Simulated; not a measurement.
# Work function of Cr(111): what the settings cost and change, part 2 of 2

How thick a slab and how much vacuum does the work function of Cr(111) need?

Plane-wave DFT, PBE, built-in PAW.

So far, work function, upper face (eV): step 2 (slab, setting 1 layer) 4.20; step 4 (slab, 3 atoms) 3.77; step 5 (slab, 4 atoms) 4.12.

**7. Slab, 6 atoms**

System of this step: Cr(111). The cell holds 6 atoms: 6 Cr. Cell: a = 4.073 Å, b = 4.073 Å, c = 22.157 Å, α = 90.0°, β = 90.0°, γ = 60.0°. Vacuum lies along c.

Input file input.yaml:

```yaml
crystal:
  lattice:
    - [4.0729350596, 0.0, 0.0]
    - [2.0364675298, 3.5272652296, 0.0]
    - [0.0, 0.0, 22.1569219382]
  atoms:
    - { symbol: Cr, position: [0.3333333333, 0.3333333333, 0.4061936051] }
    - { symbol: Cr, position: [0.6666666667, 0.6666666667, 0.4437161631] }
    - { symbol: Cr, position: [0.0, 0.0, 0.481238721] }
    - { symbol: Cr, position: [0.3333333333, 0.3333333333, 0.518761279] }
    - { symbol: Cr, position: [0.6666666667, 0.6666666667, 0.5562838369] }
    - { symbol: Cr, position: [0.0, 0.0, 0.5938063949] }
kpoints:
  mp_grid: { grid: [12, 12, 1] }
hamiltonian:
  xc: pbe
scf:
  occupations: { method: fermi_dirac, width: 0.1 }
  convergence: { dr2_threshold: 1.0e-09 }
efield:
  axis: 3
  dipole_correction: true
  ramp_position: 0.97
  ramp_width: 0.06
output:
  write_potential: true
  write_density: true
  volumetric_format: npy
```

Launch:

```sh
$ dft run input.yaml --threads 2 --pin off --max-ram 3072MiB --backend cpu --events-out ev --progress --plain --runs-dir out
```

Numbers of over 12 decimals in the logs are rounded to 6 here.

Output:

```text
[...]
Crystal: 6 atoms, lattice volume = 318.313 Å³
Basis set: ecut = 420 eV, 6219 PW (Γ)
Bands: 51, of which v1, the nominal top of the filled ones, is band 42 counted from 1 (41 counted from 0)
Symmetry: 6 space group operations
k-points: 19 of 144 (time reversal used)
[...]
k-point 0: bands = [... 38 lower, 0.3895, 0.4150, 0.4150, 0.8874, 1.1680, 2.1319, 2.1319, 2.1938, ... 5 higher]
  k-point 1: bands = [... 38 lower, 0.3698, 0.4949, 0.5020, 0.8926, 1.2022, 2.1022, 2.1080, 2.1801, ... 5 higher]
  k-point 2: bands = [... 38 lower, 0.5071, 0.6428, 0.6464, 0.9363, 1.2808, 1.9910, 2.0323, 2.1561, ... 5 higher]
  k-point 18: bands = [... 38 lower, 0.5869, 0.8118, 0.8118, 1.0519, 1.6454, 1.6811, 1.8047, 1.8047, ... 5 higher]
[key lines of the parts left out:]
SCF converged after 13 iterations
Free energy (F): -20259.526079 eV
Fermi energy:    1.265139 eV
Dipole field:    D = -0.000001 V/Å  (p = -0.000002 e·Å, saw-weighted, corrected)
Work function:   Φ+ = 3.9038 eV   Φ− = 3.9037 eV
```

It took 99 s on 2 threads of Arm Neoverse N1, shared host; peak memory 0.66 GiB.

The work function of the upper face is 3.90 eV.

**8. Run, 8 atoms**

System of this step: Cr(111). The cell holds 8 atoms: 8 Cr. Its edges and angles: a = 4.073 Å, b = 4.073 Å, c = 23.820 Å, α = 90.0°, β = 90.0°, γ = 60.0°. Vacuum lies along c.

input.yaml, the sections that differ from step 7:

```yaml
crystal:
  lattice:
    - [4.0729350596, 0.0, 0.0]
    - [2.0364675298, 3.5272652296, 0.0]
    - [0.0, 0.0, 23.8196907134]
  atoms:
    - { symbol: Cr, position: [0.6666666667, 0.6666666667, 0.3778386591] }
    - { symbol: Cr, position: [0.0, 0.0, 0.4127418994] }
    - { symbol: Cr, position: [0.3333333333, 0.3333333333, 0.4476451396] }
    - { symbol: Cr, position: [0.6666666667, 0.6666666667, 0.4825483799] }
    - { symbol: Cr, position: [0.0, 0.0, 0.5174516201] }
    - { symbol: Cr, position: [0.3333333333, 0.3333333333, 0.5523548604] }
    - { symbol: Cr, position: [0.6666666667, 0.6666666667, 0.5872581006] }
    - { symbol: Cr, position: [0.0, 0.0, 0.6221613409] }
# kpoints, hamiltonian, scf, efield, output: as in step 7
```

Output:

```text
[...]
Crystal: 8 atoms, lattice volume = 342.201 Å³
Basis set: ecut = 420 eV, 6703 PW (Γ)
Bands: 68, of which v1, the nominal top of the filled ones, is band 56 counted from 1 (55 counted from 0)
Symmetry: 6 space group operations
k-points: 19 of 144 (time reversal used)
[...]
k-point 0: bands = [... 52 lower, 1.6856, 1.6856, 1.7967, 2.2018, 2.2879, 3.1134, 3.3445, 3.3445, ... 8 higher]
  k-point 1: bands = [... 52 lower, 1.7213, 1.7545, 1.8203, 2.2080, 2.3117, 3.1182, 3.3233, 3.3453, ... 8 higher]
  k-point 2: bands = [... 52 lower, 1.8290, 1.8888, 1.9335, 2.2338, 2.3945, 3.1301, 3.2166, 3.2788, ... 8 higher]
  k-point 18: bands = [... 52 lower, 2.0503, 2.0503, 2.0937, 2.0937, 2.8572, 2.8572, 2.8585, 3.1104, ... 8 higher]
[key lines of the parts left out:]
SCF converged after 14 iterations
Free energy (F): -27015.010980 eV
Fermi energy:    2.496614 eV
Dipole field:    D = -0.000000 V/Å  (p = -0.000000 e·Å, saw-weighted, corrected)
Work function:   Φ+ = 3.8799 eV   Φ− = 3.8799 eV
```

It took 2.1 min on 2 threads; peak memory 0.86 GiB; 2.4 min of CPU time.

The work function is 3.880 eV, -0.024 eV from the run “6 layers”, at 1.7 times its CPU time.

**9. Slab, 10 atoms**

System of this step: Cr(111). The cell holds 10 atoms: 10 Cr. Cell: a = 4.073 Å, b = 4.073 Å, c = 25.482 Å, α = 90.0°, β = 90.0°, γ = 60.0°. Vacuum lies along c.

input.yaml, the sections that differ from step 8:

```yaml
crystal:
  lattice:
    - [4.0729350596, 0.0, 0.0]
    - [2.0364675298, 3.5272652296, 0.0]
    - [0.0, 0.0, 25.4824594887]
  atoms:
    - { symbol: Cr, position: [0.0, 0.0, 0.3531841188] }
    - { symbol: Cr, position: [0.3333333333, 0.3333333333, 0.3858098702] }
    - { symbol: Cr, position: [0.6666666667, 0.6666666667, 0.4184356216] }
    - { symbol: Cr, position: [0.0, 0.0, 0.4510613729] }
    - { symbol: Cr, position: [0.3333333333, 0.3333333333, 0.4836871243] }
    - { symbol: Cr, position: [0.6666666667, 0.6666666667, 0.5163128757] }
    - { symbol: Cr, position: [0.0, 0.0, 0.5489386271] }
    - { symbol: Cr, position: [0.3333333333, 0.3333333333, 0.5815643784] }
    - { symbol: Cr, position: [0.6666666667, 0.6666666667, 0.6141901298] }
    - { symbol: Cr, position: [0.0, 0.0, 0.6468158812] }
# kpoints, hamiltonian, scf, efield, output: as in step 8
```

Output:

```text
[...]
Crystal: 10 atoms, lattice volume = 366.089 Å³
Basis set: ecut = 420 eV, 7117 PW (Γ)
Bands: 84, of which v1, the nominal top of the filled ones, is band 70 counted from 1 (69 counted from 0)
Symmetry: 6 space group operations
k-points: 19 of 144 (time reversal used)
[...]
k-point 0: bands = [... 66 lower, 2.7130, 2.7130, 2.8797, 3.3153, 3.4585, 4.0095, 4.3749, 4.3749, ... 10 higher]
  k-point 1: bands = [... 66 lower, 2.7249, 2.7679, 2.8966, 3.3367, 3.4647, 4.0264, 4.3429, 4.3609, ... 10 higher]
  k-point 2: bands = [... 66 lower, 2.8312, 2.9083, 3.0309, 3.4107, 3.4761, 4.0711, 4.1847, 4.3228, ... 10 higher]
  k-point 18: bands = [... 66 lower, 2.9418, 3.0856, 3.0856, 3.3108, 3.8578, 3.8578, 3.9050, 4.1136, ... 10 higher]
[key lines of the parts left out:]
SCF converged after 14 iterations
Free energy (F): -33770.467427 eV
Fermi energy:    3.538494 eV
Dipole field:    D = -0.000000 V/Å  (p = -0.000000 e·Å, saw-weighted, corrected)
Work function:   Φ+ = 3.9089 eV   Φ− = 3.9089 eV
```

The job ended after 2.8 min (2 threads; peak memory 1 GiB).

The work function is 3.909 eV, +0.029 eV from the run “8 layers”, at 1.5 times its CPU time.

**10. Run, 13 atoms**

System of this step: Cr(111). The cell holds 13 atoms: 13 Cr. Cell: a = 4.073 Å, b = 4.073 Å, c = 27.977 Å, α = 90.0°, β = 90.0°, γ = 60.0°. Vacuum lies along c.

input.yaml, the sections that differ from step 9:

```yaml
crystal:
  lattice:
    - [4.0729350596, 0.0, 0.0]
    - [2.0364675298, 3.5272652296, 0.0]
    - [0.0, 0.0, 27.9766126516]
  atoms:
    - { symbol: Cr, position: [0.0, 0.0, 0.3216972731] }
    - { symbol: Cr, position: [0.3333333333, 0.3333333333, 0.3514143942] }
    - { symbol: Cr, position: [0.6666666667, 0.6666666667, 0.3811315154] }
    - { symbol: Cr, position: [0.0, 0.0, 0.4108486365] }
    - { symbol: Cr, position: [0.3333333333, 0.3333333333, 0.4405657577] }
    - { symbol: Cr, position: [0.6666666667, 0.6666666667, 0.4702828788] }
    - { symbol: Cr, position: [0.0, 0.0, 0.5] }
    - { symbol: Cr, position: [0.3333333333, 0.3333333333, 0.5297171212] }
    - { symbol: Cr, position: [0.6666666667, 0.6666666667, 0.5594342423] }
    - { symbol: Cr, position: [0.0, 0.0, 0.5891513635] }
    - { symbol: Cr, position: [0.3333333333, 0.3333333333, 0.6188684846] }
    - { symbol: Cr, position: [0.6666666667, 0.6666666667, 0.6485856058] }
    - { symbol: Cr, position: [0.0, 0.0, 0.6783027269] }
# kpoints, hamiltonian, scf, efield, output: as in step 9
```

Output:

```text
[...]
Crystal: 13 atoms, lattice volume = 401.921 Å³
Basis set: ecut = 420 eV, 7821 PW (Γ)
Bands: 110, of which v1, the nominal top of the filled ones, is band 91 counted from 1 (90 counted from 0)
Symmetry: 6 space group operations
k-points: 19 of 144 (time reversal used)
[...]
k-point 0: bands = [... 87 lower, 4.0820, 4.0987, 4.3234, 4.5245, 4.9705, 5.4416, 5.7608, 5.7608, ... 15 higher]
  k-point 1: bands = [... 87 lower, 4.1386, 4.1438, 4.3340, 4.5431, 4.9919, 5.4245, 5.7275, 5.7424, ... 15 higher]
  k-point 2: bands = [... 87 lower, 4.2755, 4.2815, 4.4203, 4.6260, 5.0600, 5.3668, 5.5137, 5.6775, ... 15 higher]
  k-point 18: bands = [... 87 lower, 4.4276, 4.4612, 4.4612, 4.6071, 5.2642, 5.2642, 5.2979, 5.3950, ... 15 higher]
[key lines of the parts left out:]
SCF converged after 14 iterations
Free energy (F): -43903.740134 eV
Fermi energy:    4.924809 eV
Dipole field:    D = -0.000002 V/Å  (p = -0.000004 e·Å, saw-weighted, corrected)
Work function:   Φ+ = 3.8529 eV   Φ− = 3.8529 eV
```

Run time: 3.7 min. Hardware: 2 threads; peak memory 1.3 GiB; 5.8 min of CPU time.

The work function is 3.853 eV, -0.056 eV from the run “10 layers”, at 1.6 times its CPU time.

**11. Run, 11 atoms**

System of this step: Cr(111). The cell holds 11 atoms: 11 Cr. Its edges and angles: a = 4.073 Å, b = 4.073 Å, c = 18.314 Å, α = 90.0°, β = 90.0°, γ = 60.0°. Vacuum lies along c.

input.yaml, the sections that differ from step 10:

```yaml
crystal:
  lattice:
    - [4.0729350596, 0.0, 0.0]
    - [2.0364675298, 3.5272652296, 0.0]
    - [0.0, 0.0, 18.3138438763]
  atoms:
    - { symbol: Cr, position: [0.6666666667, 0.6666666667, 0.2730175071] }
    - { symbol: Cr, position: [0.0, 0.0, 0.3184140057] }
    - { symbol: Cr, position: [0.3333333333, 0.3333333333, 0.3638105042] }
    - { symbol: Cr, position: [0.6666666667, 0.6666666667, 0.4092070028] }
    - { symbol: Cr, position: [0.0, 0.0, 0.4546035014] }
    - { symbol: Cr, position: [0.3333333333, 0.3333333333, 0.5] }
    - { symbol: Cr, position: [0.6666666667, 0.6666666667, 0.5453964986] }
    - { symbol: Cr, position: [0.0, 0.0, 0.5907929972] }
    - { symbol: Cr, position: [0.3333333333, 0.3333333333, 0.6361894958] }
    - { symbol: Cr, position: [0.6666666667, 0.6666666667, 0.6815859943] }
    - { symbol: Cr, position: [0.0, 0.0, 0.7269824929] }
# kpoints, hamiltonian, scf, efield, output: as in step 10
```

Output:

```text
[...]
Crystal: 11 atoms, lattice volume = 263.103 Å³
Basis set: ecut = 420 eV, 5161 PW (Γ)
Bands: 93, of which v1, the nominal top of the filled ones, is band 77 counted from 1 (76 counted from 0)
Symmetry: 6 space group operations
k-points: 19 of 144 (time reversal used)
[...]
k-point 0: bands = [... 73 lower, 6.6636, 6.6636, 6.8851, 7.1102, 7.6327, 7.8843, 8.3320, 8.3320, ... 12 higher]
  k-point 1: bands = [... 73 lower, 6.6883, 6.7257, 6.8909, 7.1345, 7.6507, 7.8805, 8.2953, 8.3149, ... 12 higher]
  k-point 2: bands = [... 73 lower, 6.7747, 6.8602, 6.9961, 7.2176, 7.7067, 7.8502, 8.1163, 8.2709, ... 12 higher]
  k-point 18: bands = [... 73 lower, 7.0208, 7.0208, 7.1146, 7.1146, 7.8093, 7.8093, 7.9533, 7.9826, ... 12 higher]
[key lines of the parts left out:]
SCF converged after 14 iterations
Free energy (F): -37148.240450 eV
Fermi energy:    7.500696 eV
Dipole field:    D = -0.000000 V/Å  (p = -0.000000 e·Å, saw-weighted, corrected)
Work function:   Φ+ = 3.8576 eV (in doubt: plateau slope 2.4e-2 eV/Å)   Φ− = 3.8589 eV (in doubt: plateau slope 1.7e-2 eV/Å)
```

The job ended after 1.9 min (2 threads; peak memory 0.86 GiB; 3 min of CPU time).

The work function is 3.858 eV. The program marks this work function as in doubt.

**12. Run, 11 atoms (run 2)**

The cell differs from the one that the last finished run ended in (c 18.314 → 22.314 Å).

input.yaml, the sections that differ from step 11:

```yaml
crystal:
  lattice:
    - [4.0729350596, 0.0, 0.0]
    - [2.0364675298, 3.5272652296, 0.0]
    - [0.0, 0.0, 22.3138438763]
  atoms:
    - { symbol: Cr, position: [0.6666666667, 0.6666666667, 0.3137065957] }
    - { symbol: Cr, position: [0.0, 0.0, 0.3509652766] }
    - { symbol: Cr, position: [0.3333333333, 0.3333333333, 0.3882239574] }
    - { symbol: Cr, position: [0.6666666667, 0.6666666667, 0.4254826383] }
    - { symbol: Cr, position: [0.0, 0.0, 0.4627413191] }
    - { symbol: Cr, position: [0.3333333333, 0.3333333333, 0.5] }
    - { symbol: Cr, position: [0.6666666667, 0.6666666667, 0.5372586809] }
    - { symbol: Cr, position: [0.0, 0.0, 0.5745173617] }
    - { symbol: Cr, position: [0.3333333333, 0.3333333333, 0.6117760426] }
    - { symbol: Cr, position: [0.6666666667, 0.6666666667, 0.6490347234] }
    - { symbol: Cr, position: [0.0, 0.0, 0.6862934043] }
# kpoints, hamiltonian, scf, efield, output: as in step 11
```

Output:

```text
[...]
Crystal: 11 atoms, lattice volume = 320.568 Å³
Basis set: ecut = 420 eV, 6279 PW (Γ)
Bands: 93, of which v1, the nominal top of the filled ones, is band 77 counted from 1 (76 counted from 0)
Symmetry: 6 space group operations
k-points: 19 of 144 (time reversal used)
[...]
k-point 0: bands = [... 73 lower, 4.6259, 4.6259, 4.8478, 5.0701, 5.6003, 5.8465, 6.2943, 6.2943, ... 12 higher]
  k-point 1: bands = [... 73 lower, 4.6507, 4.6880, 4.8536, 5.0947, 5.6177, 5.8427, 6.2576, 6.2773, ... 12 higher]
  k-point 2: bands = [... 73 lower, 4.7370, 4.8226, 4.9585, 5.1786, 5.6722, 5.8124, 6.0786, 6.2333, ... 12 higher]
  k-point 18: bands = [... 73 lower, 4.9832, 4.9832, 5.0770, 5.0770, 5.7716, 5.7716, 5.9155, 5.9449, ... 12 higher]
[key lines of the parts left out:]
SCF converged after 14 iterations
Free energy (F): -37148.240739 eV
Fermi energy:    5.463125 eV
Dipole field:    D = 0.000000 V/Å  (p = 0.000000 e·Å, saw-weighted, corrected)
Work function:   Φ+ = 3.8641 eV   Φ− = 3.8641 eV
```

Elapsed: 2.1 min, on 2 threads; peak memory 0.98 GiB.

The work function is 3.864 eV, +0.007 eV from the run “11 layer, 10 Å of vacuum”, at 1.2 times its CPU time.

**13. Run, 11 atoms (run 3)**

The cell differs from the one that the last finished run ended in (c 22.314 → 34.314 Å).

input.yaml, the sections that differ from step 12:

```yaml
crystal:
  lattice:
    - [4.0729350596, 0.0, 0.0]
    - [2.0364675298, 3.5272652296, 0.0]
    - [0.0, 0.0, 34.3138438763]
  atoms:
    - { symbol: Cr, position: [0.6666666667, 0.6666666667, 0.3788558358] }
    - { symbol: Cr, position: [0.0, 0.0, 0.4030846686] }
    - { symbol: Cr, position: [0.3333333333, 0.3333333333, 0.4273135015] }
    - { symbol: Cr, position: [0.6666666667, 0.6666666667, 0.4515423343] }
    - { symbol: Cr, position: [0.0, 0.0, 0.4757711672] }
    - { symbol: Cr, position: [0.3333333333, 0.3333333333, 0.5] }
    - { symbol: Cr, position: [0.6666666667, 0.6666666667, 0.5242288328] }
    - { symbol: Cr, position: [0.0, 0.0, 0.5484576657] }
    - { symbol: Cr, position: [0.3333333333, 0.3333333333, 0.5726864985] }
    - { symbol: Cr, position: [0.6666666667, 0.6666666667, 0.5969153314] }
    - { symbol: Cr, position: [0.0, 0.0, 0.6211441642] }
# kpoints, hamiltonian, scf, efield, output: as in step 12
```

Output:

```text
[...]
Crystal: 11 atoms, lattice volume = 492.964 Å³
Basis set: ecut = 420 eV, 9631 PW (Γ)
Bands: 93, of which v1, the nominal top of the filled ones, is band 77 counted from 1 (76 counted from 0)
Symmetry: 6 space group operations
k-points: 19 of 144 (time reversal used)
[...]
k-point 0: bands = [... 73 lower, 1.3640, 1.3640, 1.5859, 1.8082, 2.3385, 2.5846, 3.0324, 3.0324, ... 12 higher]
  k-point 1: bands = [... 73 lower, 1.3887, 1.4261, 1.5917, 1.8328, 2.3559, 2.5808, 2.9957, 3.0154, ... 12 higher]
  k-point 2: bands = [... 73 lower, 1.4751, 1.5607, 1.6966, 1.9166, 2.4103, 2.5505, 2.8167, 2.9713, ... 12 higher]
  k-point 18: bands = [... 73 lower, 1.7212, 1.7212, 1.8150, 1.8150, 2.5097, 2.5097, 2.6536, 2.6830, ... 12 higher]
[key lines of the parts left out:]
SCF converged after 14 iterations
Free energy (F): -37148.240767 eV
Fermi energy:    2.201199 eV
Dipole field:    D = -0.000000 V/Å  (p = -0.000000 e·Å, saw-weighted, corrected)
Work function:   Φ+ = 3.8643 eV   Φ− = 3.8643 eV
```

Run time: 3.1 min. Hardware: 2 threads; peak memory 1.4 GiB; 5.5 min of CPU time.

The work function is 3.864 eV, +0.000 eV from the run “11 layer, 14 Å of vacuum”, at 1.5 times its CPU time.

**14. Side by side**

Times are for 2 threads of Arm Neoverse N1, shared host. The runs compared:

```csv
no.,setting,"work function, upper face (eV)",time,memory (GiB)
1,1 layer,4.197,15 s,0.41
2,3 layers,3.769,34 s,0.49
3,4 layers,4.124,45 s,0.54
4,6 layers,3.904,99 s,0.66
5,8 layers,3.880,2.1 min,0.86
6,10 layers,3.909,2.8 min,1.0
7,13 layers,3.853,3.7 min,1.3
8,"11 layer, 10 Å of vacuum",3.858,1.9 min,0.86
9,"11 layer, 14 Å of vacuum",3.864,2.1 min,0.98
10,"11 layer, 26 Å of vacuum",3.864,3.1 min,1.4
```

**15. A changed input**

System of this step: Cr(111) monolayer. The cell holds 1 atom: 1 Cr. Cell: a = 4.073 Å, b = 4.073 Å, c = 18.000 Å, α = 90.0°, β = 90.0°, γ = 60.0°. Vacuum lies along c.

An input spoilt on purpose, to show how the run answers: it repeats the earlier run “1 layer” with crystal.atoms[0].spin to 2.0, and scf.max_iter set to 75; its output block differs too.

input.yaml, the sections that differ from step 13:

```yaml
crystal:
  lattice:
    - [4.0729350596, 0.0, 0.0]
    - [2.0364675298, 3.5272652296, 0.0]
    - [0.0, 0.0, 18.0]
  atoms:
    - { symbol: Cr, position: [0.6666666667, 0.6666666667, 0.5], spin: 2.0 }
scf:
  occupations: { method: fermi_dirac, width: 0.1 }
  convergence: { dr2_threshold: 1.0e-09 }
  max_iter: 75
# kpoints, hamiltonian, efield, output: as in step 13
```

Output:

```text
Error: inconsistent input (magnetization.spin_polarized): false but per-atom `spin:`, `per_species`, `initial_magnetization`, `magnetic_field`, or `spin_locking` is set
```

Run time: 0.04 s. Hardware: 2 threads; peak memory 0.07 GiB.

The program refused the input before any cycle.

The program's message: “Error: inconsistent input (magnetization.spin_polarized): false but per-atom `spin:`, `per_species`, `initial_magnetization`, `magnetic_field`, or `spin_locking` is set”

The fault put into the input: a moment without spin polarisation.

**16. Outcome**

```json
{"work function, 1 layer": "4.197 eV", "work function, 3 layers": "3.769 eV", "work function, 6 layers": "3.904 eV", "work function, 13 layers": "3.853 eV"}
```

What this shows: The thickest slab gives 3.85 eV, and the settings tried spread the value from 3.77 to 4.20 eV. The 13- and 10-layer slabs differ by 0.05 eV or more, so the series is not shown to have settled. Going from 10 to 26 Å of vacuum moves it by 0.007 eV. The program marks the value as in doubt in “11 layer, 10 Å of vacuum”. The ladder's slabs use the tabulated experimental lattice constant (two decimals; a low-temperature value for the alkali metals). This open face is not relaxed here, and relaxation moves such faces by up to a few tenths of an eV. The main runs have no spin polarisation; a magnetic state could lie lower and would change these results. In 1 run of the series (11 layer, 10 Å of vacuum) the program warns that electrons reach the sawtooth's ramp, which makes dipole and work function less sure.

[Logs are printed without paths, hosts, clocks, repeated set-up lines and the standing remarks that a program may print on its own settings, such as how far it seeks lower states.]

[Hosts, paths, dates, database ids (printed as entryN), source tags and the programs' standing remarks are cut or masked in the printed files.]

[Maps of the electrostatic potential energy from the program leave out the sawtooth potential of an applied field or a dipole correction, so their vacuum need not be flat; planar profiles and work functions include it.]
